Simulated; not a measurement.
# The puckered GeS bilayer (AB) under a gate, part 4 of 4

Wanted: Fermi level and gate voltage of the puckered GeS bilayer (AB) as it is charged.

Plane-wave DFT, PBE-D3(BJ), built-in PAW.

So far. Step 11 (Gated layer, added electrons -10×10¹³ per cm²): Against the uncharged case this takes -8.00 V.

## (13) Varying the input

This step: plane-wave DFT, PBE-D3(BJ), built-in PAW.

A run with a changed input: it repeats the earlier run at 1 × 10¹³ added electrons per cm² with scf.n_extra_bands to 8 and basis.ecutwfc to 25.7 Ry.

input.yaml reads:

```yaml
crystal:
  lattice:
    - [4.2950405118, 0.0, 0.0]
    - [0.0, 3.6931385888, 0.0]
    - [0.0, 0.0, 45.8677826762]
  atoms:
    - { symbol: Ge, position: [0.0584105819, 0.0, 0.4131440173] }
    - { symbol: S, position: [0.4382972703, 0.5, 0.4181388655] }
    - { symbol: S, position: [0.9409356004, 0.0, 0.4646178516] }
    - { symbol: Ge, position: [0.5623565474, 0.5, 0.4699331115] }
    - { symbol: Ge, position: [0.0623565474, 0.5, 0.5300668885] }
    - { symbol: S, position: [0.4409356004, 0.0, 0.5353821484] }
    - { symbol: S, position: [0.9382972703, 0.5, 0.5818611345] }
    - { symbol: Ge, position: [0.5584105819, 0.0, 0.5868559827] }
  periodic: [true, true, false]
  symmetry: { detect: true }
total_charge: -0.015862
kpoints:
  mp_grid: { grid: [32, 40, 1] }
hamiltonian:
  xc: pbe
  dispersion: d3bj
scf:
  occupations: { method: fermi_dirac, width: 0.02585 }
  convergence: { dr2_threshold: 1.0e-10 }
  n_extra_bands: 8
output:
  forces: true
  eigenvalues: true
  write_potential: true
  write_density: true
  volumetric_format: npy
external_charges:
  - { charge: 0, barrier: 10, axis: 3, height: 30.418, sigma: 0.25 }
  - { charge: 0.015862, axis: 3, height: 31.918, sigma: 0.5 }
basis:
  ecutwfc: "25.7 Ry"
```

Launch:

```bash
> dft run input.yaml --threads 4 --pin off --max-ram 16384MiB --backend cpu --events-out ev --progress --plain --runs-dir out
```

Numbers of over 12 decimals in the logs are rounded to 6 here.

The program printed:

```text
Warning: basis.ecutwfc = 349.666313 eV is below the records' recommended 420 eV, and the density's cutoff is lower with it unless basis.ecutrho_ratio is high enough to keep the records' density cutoff: compare with a run at a higher cutoff
[...]
Crystal: 8 atoms, lattice volume = 727.563 Å³
Basis set: ecut = 349.666313 eV, 10873 PW (Γ), exchange–correlation on 54×48×576 points (8 copies of the dense FFT grid, shifted against one another)
Bands: 49, of which v1, the nominal top of the filled ones, is band 40 counted from 1 (39 counted from 0)
Symmetry: 2 space group operations
k-points: 357 of 1280 (time reversal used)
[...]
SCF iter   1: F=—  HF=-20793.237900 eV  |F-HF|=—  |Δ(HF+E_count)|=         —  Δρ=1.74e-2  dr2=3.53e0  ethr=3.10e-3  ⟨swp⟩=13.9  Hψ=100319  notcnv=0  defer=2
[...]
SCF iter  13: F=-20792.327390 eV  HF=-20792.327390 eV  |F-HF|=2.29e-10  |Δ(HF+E_count)|=  3.75e-10  Δρ=6.48e-8  dr2=5.93e-11  ethr=1.00e-12  ⟨swp⟩=23.3  Hψ=143912  notcnv=0
[...]
SCF 1 converged in 13 iterations: F = -20792.327390 eV  dr2 = 5.93e-11
[...]
SCF converged after 13 iterations
Free energy (F): -20792.327390 eV
[...]
Internal energy: -20792.326469 eV  (E = F + TS)
E sigma→0 (E₀):  -20792.326930 eV
Entropy (-TS):   -0.000920 eV (-0.115 meV/atom)
Fermi energy:    -3.126314 eV
[...]
--- Forces (eV/Å), atoms and charges each counted from 1 ---
  atom   1  Ge    -0.00398568    -0.00000000    -0.02161919
  atom   2  S      0.00522398     0.00000000     0.00484862
  atom   3  S      0.00389938     0.00000000     0.01649827
  atom   4  Ge    -0.00765682    -0.00000000    -0.00499948
  atom   5  Ge    -0.00553172    -0.00000000    -0.04019192
  atom   6  S      0.01623116     0.00000000     0.02610523
  atom   7  S     -0.00718627     0.00000000     0.03510452
  atom   8  Ge    -0.00100038    -0.00000000    -0.02577840
  external charge   1     0.00000000     0.00000000     0.01146545
  external charge   2     0.00000000     0.00000000    -0.00143357
  max |Σ_I F_I| component, the external charges' with the atoms': 6.34e-6 eV/Å
--- Band table (eV; the first three rows and the last of 357) ---
  k-point 0: bands = [... 36 lower, -6.1853, -6.1152, -4.9394, -4.5563, -3.1324, -1.9243, -1.7531, -1.7108, ... 5 higher]
  k-point 1: bands = [... 36 lower, -6.2280, -6.0776, -4.9394, -4.5596, -3.1281, -1.9178, -1.7282, -1.6842, ... 5 higher]
  k-point 2: bands = [... 36 lower, -6.2480, -6.0226, -4.9397, -4.5701, -3.1152, -1.9026, -1.6535, -1.6060, ... 5 higher]
  k-point 356: bands = [... 36 lower, -6.0400, -6.0066, -5.9869, -5.9626, -1.2956, -1.2634, -1.1679, -1.1084, ... 5 higher]
```

Elapsed: 2.5 min, on 4 threads of Intel Xeon Platinum 8559C (Emerald Rapids), shared host; peak memory 5.4 GiB; 9.8 min of CPU time.

```
                                                                                quantity  this run  earlier run  difference
potential beyond the upper barrier and gate, less the barrier, from the Fermi level (eV)     2.737        2.737      1.1e-5
```

Nothing in the table moves by 0.01 in its unit.

The change did no harm here.

## (14) A changed input

Another changed input: it repeats the earlier run at 1 × 10¹³ added electrons per cm² with kpoints.mp_grid.grid from [32, 40, 1] to [21, 27, 1].

input.yaml, as its differences from that of step 13:

```diff
@@ -18,3 +18,3 @@
 kpoints:
-  mp_grid: { grid: [32, 40, 1] }
+  mp_grid: { grid: [21, 27, 1] }
 hamiltonian:
@@ -25,3 +25,2 @@
   convergence: { dr2_threshold: 1.0e-10 }
-  n_extra_bands: 8
 output:
@@ -35,3 +34 @@
   - { charge: 0.015862, axis: 3, height: 31.918, sigma: 0.5 }
-basis:
-  ecutwfc: "25.7 Ry"
```

The program printed:

```text
[...]
Crystal: 8 atoms, lattice volume = 727.563 Å³
Basis set: ecut = 420 eV, 14255 PW (Γ), exchange–correlation on 60×50×640 points (8 copies of the dense FFT grid, shifted against one another)
Bands: 49, of which v1, the nominal top of the filled ones, is band 40 counted from 1 (39 counted from 0)
Symmetry: 2 space group operations
k-points: 154 of 567 (time reversal used)
[...]
SCF iter   1: F=—  HF=-20793.275063 eV  |F-HF|=—  |Δ(HF+E_count)|=         —  Δρ=1.74e-2  dr2=3.53e0  ethr=3.10e-3  ⟨swp⟩=14.1  Hψ=43583  notcnv=0
[...]
SCF iter  13: F=-20792.365366 eV  HF=-20792.365366 eV  |F-HF|=6.11e-10  |Δ(HF+E_count)|=   1.26e-9  Δρ=7.09e-8  dr2=3.27e-11  ethr=1.00e-12  ⟨swp⟩=21.6  Hψ=65532  notcnv=0
[...]
SCF 1 converged in 13 iterations: F = -20792.365366 eV  dr2 = 3.27e-11
[...]
SCF converged after 13 iterations
Free energy (F): -20792.365366 eV
[...]
Internal energy: -20792.364445 eV  (E = F + TS)
E sigma→0 (E₀):  -20792.364906 eV
Entropy (-TS):   -0.000921 eV (-0.115 meV/atom)
Fermi energy:    -3.126205 eV
[...]
--- Forces (eV/Å), atoms and charges each counted from 1 ---
  atom   1  Ge    -0.00234955    -0.00000000    -0.01951923
  atom   2  S      0.00358000     0.00000000     0.00652770
  atom   3  S      0.00239580     0.00000000     0.01499999
  atom   4  Ge    -0.00614050    -0.00000000    -0.00657817
  atom   5  Ge    -0.00402333    -0.00000000    -0.03859213
  atom   6  S      0.01473022     0.00000000     0.02758932
  atom   7  S     -0.00881747     0.00000000     0.03341467
  atom   8  Ge     0.00062642    -0.00000000    -0.02785964
  external charge   1     0.00000000     0.00000000     0.01145152
  external charge   2     0.00000000     0.00000000    -0.00143454
  max |Σ_I F_I| component, the external charges' with the atoms': 1.59e-6 eV/Å
--- Band table (eV; the first three rows and the last of 154) ---
  k-point 0: bands = [... 36 lower, -6.1848, -6.1149, -4.9392, -4.5561, -3.1323, -1.9241, -1.7529, -1.7107, ... 5 higher]
  k-point 1: bands = [... 36 lower, -6.2594, -6.0510, -4.9392, -4.5635, -3.1228, -1.9110, -1.6983, -1.6528, ... 5 higher]
  k-point 2: bands = [... 36 lower, -6.1867, -5.9699, -4.9414, -4.5885, -3.0940, -1.8857, -1.5374, -1.4864, ... 5 higher]
  k-point 153: bands = [... 36 lower, -6.0845, -6.0161, -5.9645, -5.9310, -1.3588, -1.2277, -1.1519, -1.0931, ... 5 higher]
```

Wall time 88 s (4 threads); peak memory 3.6 GiB.

```csv
quantity,this run,earlier run,difference
"potential beyond the upper barrier and gate, less the barrier, from the Fermi level (eV)",2.737,2.737,1.2e-5
```

Nothing in the table moves by 0.01 in its unit.

The change did no harm here.

## (15) Outcome

| Item | Value |
| --- | --- |
| gap with uncharged gates | 1.44 eV |
| gate voltage at 10×10¹³ holes per cm² | -8.00 V |
| gate voltage at 10×10¹³ electrons per cm² | +7.25 V |
| total capacitance near 8×10¹³ holes per cm² | 2.19 µF/cm² |

**Reading.** Putting 10×10¹³ holes per cm² on the layer takes -8.00 V on the gate; how far the Fermi level moves against the bands is taken for single layers without spin and with an even electron count alone. Between the first holes and the first electrons the voltage runs over 2.85 V: the drop across the plates for that charge, plus the way of the Fermi level through the region of the 1.44 eV gap. The zero of the voltage lies where the smearing puts the uncharged Fermi level. Plates 5 Å apart would give 1.77 µF/cm² in vacuum; the computed total runs from 1.1 to 2.63 µF/cm². A value over that of the plates means that the screening charge has its centre outside the outer atoms; a low density of states works the other way. Few carriers sample few k-points, so the slopes at the lowest densities depend on the mesh and on the temperature. The gates are charged sheets behind model barriers, not atoms. Spin-orbit coupling is left out.

[Logs are printed without paths, hosts, clocks, repeated set-up lines and the standing remarks that a program may print on its own settings, such as how far it seeks lower states.]

[Hosts, paths, dates, database ids (printed as entryN), source tags and the programs' standing remarks are cut or masked in the printed files.]

[Maps of the electrostatic potential energy from the program leave out the sawtooth potential of an applied field or a dipole correction, so their vacuum need not be flat; planar profiles and work functions include it.]
